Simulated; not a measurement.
Computed results, one entry a study.

```
Zr2COF MXene monolayer in a perpendicular field
1.0
     3.27338    0.00000    0.00000
    -1.63669    2.83483    0.00000
     0.00000    0.00000   22.94846
F Zr C O
1 2 1 1
Direct
  0.33333 0.66667 0.39218
  0.66667 0.33333 0.44989
  0.33333 0.66667 0.56583
  0.00000 0.00000 0.50359
  0.66667 0.33333 0.60782
# method: plane-wave DFT, PBE-D3(BJ), built-in PAW (and 1 further level or step)
# program: unnamed code
# settings of one run: cutoff 420 eV, 18×18×1 k-mesh, smearing width 0.02585 eV, 1 layers, stack Zr2COF MXene monolayer
# cost: 4 runs, 79 s in all on 2 threads of AMD EPYC 9R45, shared host (the runs of this entry)
# notes: The program’s warnings: xc potential rough in thin density. There is no gap over 0.03 eV, with or without the field. The first relaxation ran with spin and lost its moment, and the later runs have none; other magnetic states were not tried. Spin-orbit coupling is left out. The MXene’s terminations sit over the metal atoms of its far layer; the site over carbon or nitrogen, which some compounds prefer, was not run.
# gap without field: none
# work function, upper face: 5.24 eV
# step between the vacuum levels: 1.58 eV
# equivalent conductor thickness, atoms held: 5.56 Å
```

[Logs are printed without paths, hosts, clocks, repeated set-up lines and the standing remarks that a program may print on its own settings, such as how far it seeks lower states.]

[Hosts, paths, dates, database ids (printed as entryN), source tags and the programs' standing remarks are cut or masked in the printed files.]

[Maps of the electrostatic potential energy from the program leave out the sawtooth potential of an applied field or a dipole correction, so their vacuum need not be flat; planar profiles and work functions include it.]
